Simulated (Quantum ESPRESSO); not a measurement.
# 2H-MoSSe, 2 layers, AA' stacking, stepped through the field along the normal, part 3 of 4

Aim: how the results for 2H-MoSSe, 2 layers, AA' stacking change with the field along the normal.

Quantum ESPRESSO 7.5; plane-wave DFT, PBE, GBRV ultrasoft pseudopotentials.

So far. Step 2 (Relaxing cell and ions of the reference):  The last row is no step: it is a fresh SCF in the final cell with a new plane-wave basis, +0 meV from the row before.

**5. Band structure, 0 V/Å**

Bands along a path place the edges.

m0.bands.in

```
&control
  prefix = 'm0.bands'
  outdir = './out'
  pseudo_dir = './pseudo'
  calculation = 'bands'
  tefield = .true.
  dipfield = .true.
/
&system
  ibrav = 0
  nat = 6
  ntyp = 3
  ecutwfc = 40
  ecutrho = 200
  occupations = 'smearing'
  smearing = 'fd'
  degauss = 0.002
  edir = 3
  emaxpos = 0.97
  eopreg = 0.04
  eamp = 0.0
  nbnd = 32
/
&electrons
  conv_thr = 1e-07
  mixing_beta = 0.4
  electron_maxstep = 120
  mixing_mode = 'local-TF'
/
ATOMIC_SPECIES
  Se  78.9710  se_pbe_v1.uspp.F.UPF
  Mo  95.9500  mo_pbe_v1.uspp.F.UPF
  S   32.0600  s_pbe_v1.4.uspp.F.UPF
CELL_PARAMETERS angstrom
  3.21630640700000 0.00000000000000 0.00000000000000
  -1.60815320300000 2.78540305400000 0.00000000000000
  0.00000000000000 0.00000000000000 26.98614275600000
ATOMIC_POSITIONS crystal
  Se  0.333333333300 0.666666666700 0.324020197200
  Mo  0.000000000000 0.000000000000 0.387343434600
  S   0.333333333300 0.666666666700 0.444095586300
  Se  0.000000000000 0.000000000000 0.556469625100
  Mo  0.333333333300 0.666666666700 0.619791850600
  S   0.000000000000 0.000000000000 0.676571693700
K_POINTS crystal_b
4
  0.0000000000 0.0000000000 0.0000000000 10
  0.5000000000 0.0000000000 0.0000000000 10
  0.3333333333 0.3333333333 0.0000000000 10
  0.0000000000 0.0000000000 0.0000000000 1
```

Run with:

```console
cp -r out/m0.scf.save out/m0.bands.save
cp out/m0.scf.xml out/m0.bands.xml
OMP_NUM_THREADS=1 mpirun -n 4 pw.x -nk 4 -in m0.bands.in > m0.bands.out
```

The log of the run:

```text
[banner, memory and clock lines left out]
Program PWSCF v.7.5 starts

          URL

     Presently no symmetry can be used with electric field

     Atomic positions and unit cell read from directory:
     ./out/m0.bands.save/

     G-vector sticks info

     bravais-lattice index     =            0
     lattice parameter (alat)  =       6.0779  a.u.
     unit-cell volume          =    1631.4842 (a.u.)^3
     number of atoms/cell      =            6
     number of atomic types    =            3
     number of electrons       =        52.00
     number of Kohn-Sham states=           32
     kinetic-energy cutoff     =      40.0000  Ry
     charge density cutoff     =     200.0000  Ry
     Exchange-correlation=  SLA  PW   PBX  PBC
                           (   1   4   3   4   0   0   0)

     celldm(1)=   6.077938  celldm(2)=   0.000000  celldm(3)=   0.000000
     celldm(4)=   0.000000  celldm(5)=   0.000000  celldm(6)=   0.000000

     crystal axes: (cart. coord. in units of alat)
               a(1) = (   1.000000   0.000000   0.000000 )
               a(2) = (  -0.500000   0.866025   0.000000 )
               a(3) = (   0.000000   0.000000   8.390414 )

     reciprocal axes: (cart. coord. in units 2 pi/alat)
               b(1) = (  1.000000  0.577350 -0.000000 )
               b(2) = (  0.000000  1.154701  0.000000 )
               b(3) = (  0.000000 -0.000000  0.119184 )

     PseudoPot. # 1 for Se read from file:
     ./pseudo/se_pbe_v1.uspp.F.UPF
     Pseudo is Ultrasoft + core correction, Zval =  6.0
     Generated by new atomic code, or converted to UPF format
     Using radial grid of  877 points,  6 beta functions with:
                l(1) =   0
                l(2) =   0
                l(3) =   1
                l(4) =   1
                l(5) =   2
                l(6) =   2
     Q(r) pseudized with  8 coefficients,  rinner =    1.300   1.300   1.300
                                                       1.300   1.300

     PseudoPot. # 2 for Mo read from file:
     ./pseudo/mo_pbe_v1.uspp.F.UPF
     Pseudo is Ultrasoft + core correction, Zval = 14.0
     Generated by new atomic code, or converted to UPF format
     Using radial grid of  889 points,  6 beta functions with:
                l(1) =   0
                l(2) =   0
                l(3) =   1
                l(4) =   1
                l(5) =   2
                l(6) =   2
     Q(r) pseudized with  6 coefficients,  rinner =    1.000   1.000   1.000
                                                       1.000   1.000

     PseudoPot. # 3 for S  read from file:
     ./pseudo/s_pbe_v1.4.uspp.F.UPF
     Pseudo is Ultrasoft + core correction, Zval =  6.0
     Generated by new atomic code, or converted to UPF format
     Using radial grid of  907 points,  6 beta functions with:
                l(1) =   0
                l(2) =   0
                l(3) =   1
                l(4) =   1
                l(5) =   2
                l(6) =   2
     Q(r) pseudized with  8 coefficients,  rinner =    1.300   1.300   1.300
                                                       1.300   1.300

     atomic species   valence    mass     pseudopotential
     Se                6.00    78.97100     Se( 1.00)
     Mo               14.00    95.95000     Mo( 1.00)
     S                 6.00    32.06000     S ( 1.00)

     No symmetry found

   Cartesian axes

     site n.     atom                  positions (alat units)
         1        Se     tau(   1) = (   0.0000000   0.5773503   2.7186636  )
         2        Mo     tau(   2) = (   0.0000000   0.0000000   3.2499718  )
         3        S      tau(   3) = (   0.0000000   0.5773503   3.7261459  )
         4        Se     tau(   4) = (   0.0000000   0.0000000   4.6690106  )
         5        Mo     tau(   5) = (   0.0000000   0.5773503   5.2003103  )
         6        S      tau(   6) = (   0.0000000   0.0000000   5.6767167  )

     number of k points=    31  Fermi-Dirac smearing, width (Ry)=  0.0020
                       cart. coord. in units 2pi/alat
        k(    1) = (   0.0000000   0.0000000   0.0000000), wk =   0.0645161
        k(    2) = (   0.0500000   0.0288675   0.0000000), wk =   0.0645161
        k(    3) = (   0.1000000   0.0577350   0.0000000), wk =   0.0645161
        k(    4) = (   0.1500000   0.0866025   0.0000000), wk =   0.0645161
        k(    5) = (   0.2000000   0.1154701   0.0000000), wk =   0.0645161
        k(    6) = (   0.2500000   0.1443376   0.0000000), wk =   0.0645161
        k(    7) = (   0.3000000   0.1732051   0.0000000), wk =   0.0645161
        k(    8) = (   0.3500000   0.2020726   0.0000000), wk =   0.0645161
        k(    9) = (   0.4000000   0.2309401   0.0000000), wk =   0.0645161
        k(   10) = (   0.4500000   0.2598076   0.0000000), wk =   0.0645161
        k(   11) = (   0.5000000   0.2886751   0.0000000), wk =   0.0645161
        k(   12) = (   0.4833333   0.3175426   0.0000000), wk =   0.0645161
        k(   13) = (   0.4666667   0.3464102   0.0000000), wk =   0.0645161
        k(   14) = (   0.4500000   0.3752777   0.0000000), wk =   0.0645161
        k(   15) = (   0.4333333   0.4041452   0.0000000), wk =   0.0645161
        k(   16) = (   0.4166667   0.4330127   0.0000000), wk =   0.0645161
        k(   17) = (   0.4000000   0.4618802   0.0000000), wk =   0.0645161
        k(   18) = (   0.3833333   0.4907477   0.0000000), wk =   0.0645161
        k(   19) = (   0.3666667   0.5196152   0.0000000), wk =   0.0645161
        k(   20) = (   0.3500000   0.5484828   0.0000000), wk =   0.0645161
        k(   21) = (   0.3333333   0.5773503   0.0000000), wk =   0.0645161
        k(   22) = (   0.3000000   0.5196152   0.0000000), wk =   0.0645161
        k(   23) = (   0.2666667   0.4618802   0.0000000), wk =   0.0645161
        k(   24) = (   0.2333333   0.4041452   0.0000000), wk =   0.0645161
        k(   25) = (   0.2000000   0.3464102   0.0000000), wk =   0.0645161
        k(   26) = (   0.1666667   0.2886751   0.0000000), wk =   0.0645161
        k(   27) = (   0.1333333   0.2309401   0.0000000), wk =   0.0645161
        k(   28) = (   0.1000000   0.1732051   0.0000000), wk =   0.0645161
        k(   29) = (   0.0666667   0.1154701   0.0000000), wk =   0.0645161
        k(   30) = (   0.0333333   0.0577350   0.0000000), wk =   0.0645161
        k(   31) = (   0.0000000   0.0000000   0.0000000), wk =   0.0645161

     Dense  grid:    78091 G-vectors     FFT dimensions: (  27,  27, 240)

     Smooth grid:    55837 G-vectors     FFT dimensions: (  25,  25, 216)

     The potential is recalculated from file :
     ./out/m0.bands.save/charge-density

     negative rho (up, down):  3.262E-03 0.000E+00

[...]
k = 0.4500 0.2598 0.0000 (  6996 PWs)   bands (ev):

   -59.2272 -58.5817 -33.5233 -33.3510 -33.2739 -32.8775 -32.7042 -32.6283
   -10.9009 -10.6083 -10.2609  -9.9084  -4.1945  -3.5457  -3.2791  -2.7403
    -2.3137  -1.6724  -1.3954  -0.7338  -0.3985   0.2577   0.8222   0.8377
     1.4805   1.4988   3.7288   4.0528   4.3767   4.7316   5.2213   5.7537

          k = 0.5000 0.2887 0.0000 (  7004 PWs)   bands (ev):

   -59.2264 -58.5809 -33.5312 -33.3493 -33.2758 -32.8854 -32.7025 -32.6302
   -10.8374 -10.5747 -10.2034  -9.8788  -4.2759  -3.6284  -3.3449  -2.7884
    -2.3468  -1.6923  -1.4235  -0.7620  -0.4146   0.2450   0.8528   0.8908
     1.5125   1.5572   3.7391   4.1279   4.3867   4.8105   5.2294   5.7659

          k = 0.4833 0.3175 0.0000 (  6992 PWs)   bands (ev):

   -59.2263 -58.5808 -33.5301 -33.3491 -33.2781 -32.8843 -32.7023 -32.6325
   -10.8317 -10.5708 -10.1979  -9.8751  -4.2599  -3.6139  -3.3483  -2.7872
    -2.3483  -1.6915  -1.4318  -0.7764  -0.4089   0.2501   0.6458   1.0357
     1.3085   1.6983   3.7411   4.1367   4.3885   4.8183   5.2511   5.6998

          k = 0.4667 0.3464 0.0000 (  6976 PWs)   bands (ev):

   -59.2260 -58.5805 -33.5267 -33.3486 -33.2849 -32.8809 -32.7018 -32.6393
   -10.8150 -10.5595 -10.1820  -9.8642  -4.2123  -3.5715  -3.3585  -2.7852
    -2.3516  -1.6920  -1.4509  -0.8118  -0.3970   0.2531   0.3691   1.0209
     1.1462   1.8056   3.7411   4.1653   4.3904   4.8413   5.3073   5.5374

          k = 0.4500 0.3753 0.0000 (  6970 PWs)   bands (ev):

   -59.2256 -58.5801 -33.5212 -33.3477 -33.2959 -32.8754 -32.7009 -32.6502
   -10.7884 -10.5415 -10.1565  -9.8468  -4.1341  -3.5083  -3.3719  -2.7868
    -2.3530  -1.7000  -1.4660  -0.8526  -0.3887   0.0068   0.2894   0.6838
     1.2172   1.8747   3.7253   4.2160   4.3853   4.8759   5.2629   5.4688

          k = 0.4333 0.4041 0.0000 (  6992 PWs)   bands (ev):

   -59.2251 -58.5796 -33.5136 -33.3466 -33.3104 -32.8678 -32.6998 -32.6648
   -10.7537 -10.5181 -10.1232  -9.8243  -4.0271  -3.4671  -3.3500  -2.7977
    -2.3478  -1.7177  -1.4653  -0.8879  -0.4008  -0.3545   0.2763   0.3283
     1.2670   1.9221   3.6835   4.2666   4.3833   4.8832   5.1027   5.5851

          k = 0.4167 0.4330 0.0000 (  6998 PWs)   bands (ev):

   -59.2245 -58.5790 -33.5041 -33.3453 -33.3278 -32.8583 -32.6985 -32.6822
   -10.7133 -10.4910 -10.0846  -9.7982  -3.8947  -3.4946  -3.2502  -2.8200
    -2.3323  -1.7360  -1.4511  -0.9340  -0.7278  -0.4147  -0.0681   0.2847
     1.3099   1.9629   3.6148   4.2427   4.4428   4.7562   5.1083   5.5759

          k = 0.4000 0.4619 0.0000 (  7014 PWs)   bands (ev):

   -59.2238 -58.5784 -33.4930 -33.3472 -33.3440 -32.8472 -32.7015 -32.6972
   -10.6705 -10.4626 -10.0437  -9.7708  -3.7456  -3.5404  -3.1268  -2.8442
    -2.3087  -1.7436  -1.4413  -1.1823  -0.8620  -0.5393  -0.3483   0.2541
     1.3565   2.0080   3.5251   4.1632   4.4958   4.6443   5.1843   5.4342

          k = 0.3833 0.4907 0.0000 (  7026 PWs)   bands (ev):

   -59.2232 -58.5778 -33.4806 -33.3673 -33.3428 -32.8348 -32.7216 -32.6959
   -10.6292 -10.4352 -10.0043  -9.7445  -3.6534  -3.5159  -3.0395  -2.8231
    -2.2879  -1.7419  -1.5707  -1.3955  -0.8795  -0.8254  -0.4187   0.2055
     1.4119   2.0618   3.4248   4.0661   4.4094   4.7094   5.2058   5.3955

          k = 0.3667 0.5196 0.0000 (  7030 PWs)   bands (ev):

   -59.2227 -58.5773 -33.4674 -33.3868 -33.3417 -32.8217 -32.7411 -32.6949
   -10.5938 -10.4119  -9.9705  -9.7222  -3.6862  -3.3509  -3.0380  -2.7112
    -2.3053  -1.8544  -1.7069  -1.4787  -1.0570  -0.8705  -0.4439   0.1456
     1.4722   2.1206   3.3284   3.9724   4.3193   4.8091   5.1509   5.4636

          k = 0.3500 0.5485 0.0000 (  7034 PWs)   bands (ev):

   -59.2224 -58.5769 -33.4553 -33.4034 -33.3410 -32.8095 -32.7577 -32.6942
   -10.5691 -10.3957  -9.9470  -9.7066  -3.7217  -3.1811  -3.0622  -2.5848
    -2.4186  -1.9480  -1.7582  -1.5874  -1.1215  -0.8876  -0.4479   0.0908
     1.5237   2.1707   3.2553   3.9023   4.2653   4.8901   5.1043   5.5300

          k = 0.3333 0.5774 0.0000 (  7038 PWs)   bands (ev):

   -59.2223 -58.5768 -33.4493 -33.4110 -33.3407 -32.8035 -32.7653 -32.6939
   -10.5599 -10.3896  -9.9382  -9.7008  -3.7357  -3.0917  -3.0793  -2.5280
    -2.5061  -1.9176  -1.8601  -1.6030  -1.1263  -0.8990  -0.4451   0.0665
     1.5454   2.1919   3.2271   3.8754   4.2484   4.9256   5.0852   5.5562

          k = 0.3000 0.5196 0.0000 (  7040 PWs)   bands (ev):

   -59.2229 -58.5774 -33.4631 -33.3896 -33.3420 -32.8173 -32.7439 -32.6952
   -10.6050 -10.4180  -9.9807  -9.7277  -3.6681  -3.3127  -3.0131  -2.6801
    -2.2402  -1.9262  -1.6690  -1.5444  -1.1106  -0.8715  -0.4321   0.1731
     1.4480   2.0954   3.3364   3.9765   4.2970   4.7736   5.1417   5.4456

          k = 0.2667 0.4619 0.0000 (  7012 PWs)   bands (ev):

   -59.2248 -58.5794 -33.4721 -33.3561 -33.3461 -32.8263 -32.7104 -32.6993
   -10.7551 -10.5067 -10.1204  -9.8103  -3.5166  -3.4345  -2.8989  -2.7408
    -2.0502  -1.7896  -1.5954  -1.3073  -0.9212  -0.8773  -0.2565   0.4090
     1.2319   1.8769   3.5165   4.1170   4.3336   4.5366   5.1140   5.2513

          k = 0.2333 0.4041 0.0000 (  6996 PWs)   bands (ev):

   -59.2282 -58.5828 -33.4632 -33.3533 -33.3223 -32.8174 -32.7065 -32.6766
   -11.0103 -10.6522 -10.3530  -9.9391  -3.5205  -3.0717  -2.8585  -2.4064
    -2.0768  -1.8808  -1.3219  -1.0698  -0.9716  -0.4207   0.0176   0.6608
     1.0467   1.6830   3.4737   4.0663   4.1480   4.6146   4.8160   5.2150

          k = 0.2000 0.3464 0.0000 (  6950 PWs)   bands (ev):

   -59.2330 -58.5875 -33.4358 -33.3633 -33.2908 -32.7900 -32.7165 -32.6451
   -11.3394 -10.8572 -10.6317 -10.0974  -3.4054  -2.7424  -2.5497  -2.2193
    -1.9324  -1.8286  -1.3709  -0.9684  -0.5825   0.0446   0.2569   0.8591
     0.9691   1.5897   3.2788   3.9178   4.0047   4.5358   4.7029   5.0955

          k = 0.1667 0.2887 0.0000 (  6922 PWs)   bands (ev):

   -59.2386 -58.5931 -33.3930 -33.3752 -33.2631 -32.7473 -32.7283 -32.6174
   -11.6976 -11.1363 -10.8801 -10.2675  -3.3238  -2.5828  -2.3037  -2.0166
    -1.7269  -1.4112  -1.2849  -0.8199  -0.2202   0.3616   0.4414   0.9485
     1.0312   1.6022   3.2350   3.8408   3.9252   4.4072   4.6865   4.9265

          k = 0.1333 0.2309 0.0000 (  6936 PWs)   bands (ev):

   -59.2446 -58.5991 -33.3879 -33.3408 -33.2400 -32.7411 -32.6951 -32.5943
   -12.0430 -11.4491 -11.0789 -10.4322  -3.4514  -2.6172  -2.1359  -1.6552
    -1.3540  -1.1475  -0.7987  -0.4689  -0.1333   0.4802   0.5380   1.0122
     1.2484   1.7253   3.3863   3.8853   3.9968   4.4422   4.6939   4.7791

          k = 0.1000 0.1732 0.0000 (  6954 PWs)   bands (ev):

   -59.2502 -58.6048 -33.3998 -33.2873 -33.2219 -32.7530 -32.6417 -32.5762
   -12.3427 -11.7341 -11.2403 -10.5765  -3.7026  -2.8343  -1.7774  -1.3061
    -1.0195  -0.7509  -0.4325  -0.1340  -0.0848   0.4910   0.5865   1.0656
     1.5449   1.9200   3.6722   4.0425   4.2083   4.5641   4.7301   4.8591

          k = 0.0667 0.1155 0.0000 (  6928 PWs)   bands (ev):

   -59.2549 -58.6094 -33.4096 -33.2411 -33.2090 -32.7627 -32.5955 -32.5633
   -12.5730 -11.9566 -11.3622 -10.6882  -3.9431  -3.0620  -1.3879  -0.9811
    -0.7445  -0.6435  -0.1137  -0.0348   0.1123   0.5509   0.7519   1.0641
     1.7340   2.1277   4.0700   4.2430   4.4404   4.7994   4.8066   4.8527

          k = 0.0333 0.0577 0.0000 (  6923 PWs)   bands (ev):

   -59.2579 -58.6124 -33.4160 -33.2098 -33.2013 -32.7691 -32.5642 -32.5556
   -12.7175 -12.0972 -11.4383 -10.7587  -4.1072  -3.2214  -1.0509  -0.8465
    -0.7601  -0.3425  -0.1849   0.2301   0.3342   0.4955   0.9802   1.0518
     1.7509   2.2859   4.3435   4.4690   4.5731   4.7331   4.9967   5.1479

          k = 0.0000 0.0000 0.0000 (  6907 PWs)   bands (ev):

   -59.2590 -58.6135 -33.4182 -33.1987 -33.1987 -32.7713 -32.5531 -32.5531
   -12.7667 -12.1453 -11.4642 -10.7828  -4.1649  -3.2780  -0.8837  -0.8837
    -0.7213  -0.2242  -0.2242   0.4027   0.4084   0.4084   1.0560   1.0560
     1.7253   2.3387   4.4185   4.4185   4.7771   4.7771   5.0903   5.0903

     XML data file, pseudopotentials, collected wavefunctions

                                        0.00s GPU  (     690 calls)
[key lines of the parts left out:]
Dipole field         -0.0010 Ry au,
```

It took 56 s on 4 MPI ranks of Arm Neoverse V1, shared host; peak memory 0.42 GiB.

Read from the output:

| Property | Result |
| --- | --- |
| gap by band count | 0.8883 eV |

Band numbers count within the set of bands kept for display. The electronic bands at the labelled points (eV, zero at the highest filled level of the SCF mesh; v1 is the highest filled band, c1 the lowest empty one):

```csv
point,v4,v3,v2,v1,c1,c2,c3,c4
Γ,-1.28,-1.28,-0.61,0.00,2.08,2.08,2.44,2.44
halfway,-1.65,-1.52,-1.36,-0.82,1.14,1.59,1.79,2.25
M,-1.49,-1.45,-0.83,-0.78,1.40,1.79,2.05,2.47
halfway,-2.41,-2.05,-1.03,-0.38,1.28,1.90,2.10,2.42
K,-2.78,-2.27,-0.79,-0.15,0.89,1.54,1.91,2.59
halfway,-1.90,-1.39,-1.31,-0.74,0.90,1.50,1.59,2.07
Γ,-1.28,-1.28,-0.61,0.00,2.08,2.08,2.44,2.44
```

Along this path the valence top lies at Γ and the conduction bottom at K.

**6. Self-consistent run, 0.05 V/Å**

m1.scf.in

```
&control
  prefix = 'm1.scf'
  outdir = './out'
  pseudo_dir = './pseudo'
  calculation = 'scf'
  tprnfor = .true.
  tefield = .true.
  dipfield = .true.
/
&system
  ibrav = 0
  nat = 6
  ntyp = 3
  ecutwfc = 40
  ecutrho = 200
  occupations = 'smearing'
  smearing = 'fd'
  degauss = 0.002
  edir = 3
  emaxpos = 0.97
  eopreg = 0.04
  eamp = 0.00097235
  nbnd = 32
/
&electrons
  conv_thr = 1e-09
  mixing_beta = 0.4
  electron_maxstep = 120
  mixing_mode = 'plain'
  startingpot = 'file'
/
ATOMIC_SPECIES
  Se  78.9710  se_pbe_v1.uspp.F.UPF
  Mo  95.9500  mo_pbe_v1.uspp.F.UPF
  S   32.0600  s_pbe_v1.4.uspp.F.UPF
CELL_PARAMETERS angstrom
  3.21630640700000 0.00000000000000 0.00000000000000
  -1.60815320300000 2.78540305400000 0.00000000000000
  0.00000000000000 0.00000000000000 26.98614275600000
ATOMIC_POSITIONS crystal
  Se  0.333333333300 0.666666666700 0.324020197200
  Mo  0.000000000000 0.000000000000 0.387343434600
  S   0.333333333300 0.666666666700 0.444095586300
  Se  0.000000000000 0.000000000000 0.556469625100
  Mo  0.333333333300 0.666666666700 0.619791850600
  S   0.000000000000 0.000000000000 0.676571693700
K_POINTS automatic
  12 12 1 0 0 0
```

Run with:

```console
cp -r out/m0.scf.save out/m1.scf.save
OMP_NUM_THREADS=1 mpirun -n 4 pw.x -nk 4 -in m1.scf.in > m1.scf.out
```

The log of the run:

```text
[banner, memory and clock lines left out]
Program PWSCF v.7.5 starts
[...]
number of electrons       =        52.00
     number of Kohn-Sham states=           32
     kinetic-energy cutoff     =      40.0000  Ry
     charge density cutoff     =     200.0000  Ry
[...]
number of k points=    74  Fermi-Dirac smearing, width (Ry)=  0.0020
[...]
Dense  grid:    78091 G-vectors     FFT dimensions: (  27,  27, 240)
[...]
The initial density is read from file :
[...]
negative rho (up, down):  3.262E-03 0.000E+00
[...]
Starting wfcs are   42 randomized atomic wfcs
[...]
negative rho (up, down):  3.260E-03 0.000E+00
[...]
estimated scf accuracy    <       0.00594877 Ry
[...]
negative rho (up, down):  3.264E-03 0.000E+00
[...]
estimated scf accuracy    <       0.09262393 Ry
[...]
negative rho (up, down):  3.262E-03 0.000E+00
[...]
estimated scf accuracy    <       0.00006701 Ry
[...]
negative rho (up, down):  3.262E-03 0.000E+00
[...]
estimated scf accuracy    <       0.00001561 Ry
[...]
negative rho (up, down):  3.262E-03 0.000E+00
[...]
estimated scf accuracy    <       0.00000589 Ry
[...]
negative rho (up, down):  3.261E-03 0.000E+00
[...]
estimated scf accuracy    <       0.00000209 Ry
[...]
negative rho (up, down):  3.261E-03 0.000E+00
[...]
estimated scf accuracy    <       0.00000021 Ry
[...]
negative rho (up, down):  3.261E-03 0.000E+00
[...]
estimated scf accuracy    <       0.00000006 Ry
[...]
negative rho (up, down):  3.261E-03 0.000E+00
[...]
estimated scf accuracy    <          8.1E-09 Ry
[...]
negative rho (up, down):  3.261E-03 0.000E+00
[...]
estimated scf accuracy    <          2.8E-09 Ry
[...]
negative rho (up, down):  3.261E-03 0.000E+00
[...]
Computed dipole along edir(3) :
        Dipole               -0.0809 Ry au,         -0.2057 Debye
        Dipole field         -0.0006 Ry au,
        E field amplitude [Ha a.u.]:  9.7235E-04
        Potential amp.        0.1562 Ry
        Total length         48.9566 bohr
[...]
the Fermi energy is     2.7616 ev
!    total energy              =    -414.41698253 Ry
     estimated scf accuracy    <          1.6E-10 Ry
     smearing contrib. (-TS)   =      -0.00000000 Ry
     internal energy E=F+TS    =    -414.41698253 Ry
[...]
one-electron contribution =   -3073.28502464 Ry
     hartree contribution      =    1543.06800642 Ry
     xc contribution           =    -115.18255946 Ry
     ewald contribution        =    1230.98238733 Ry
     electric field correction =       0.00020782 Ry
     convergence has been achieved in  11 iterations
     negative rho (up, down):  3.261E-03 0.000E+00
[...]
Total force =     0.007469     Total SCF correction =     0.000079
[...]
```

It took 2.1 min on 4 MPI ranks; peak memory 0.72 GiB; 8.3 min of CPU time.

Numbers from this step:

| Item | Value |
| --- | --- |
| free energy | -5638.4303 eV |
| Fermi energy | 2.762 eV |
| dipole along the normal | -0.04283 e·Å |
| valence top, on the run's zero | 2.358 eV |
| conduction bottom, on the run's zero | 3.212 eV |
| gap by band count | 0.8539 eV |

(Part 3 of 4 ends here.)

[Logs are printed without paths, hosts, clocks, repeated set-up lines and the standing remarks that a program may print on its own settings, such as how far it seeks lower states.]

[Hosts, paths, dates, database ids (printed as entryN), source tags and the programs' standing remarks are cut or masked in the printed files.]

[Maps of the electrostatic potential energy from the unnamed code leave out the sawtooth potential of an applied field or a dipole correction, so their vacuum need not be flat; planar profiles and work functions include it.]
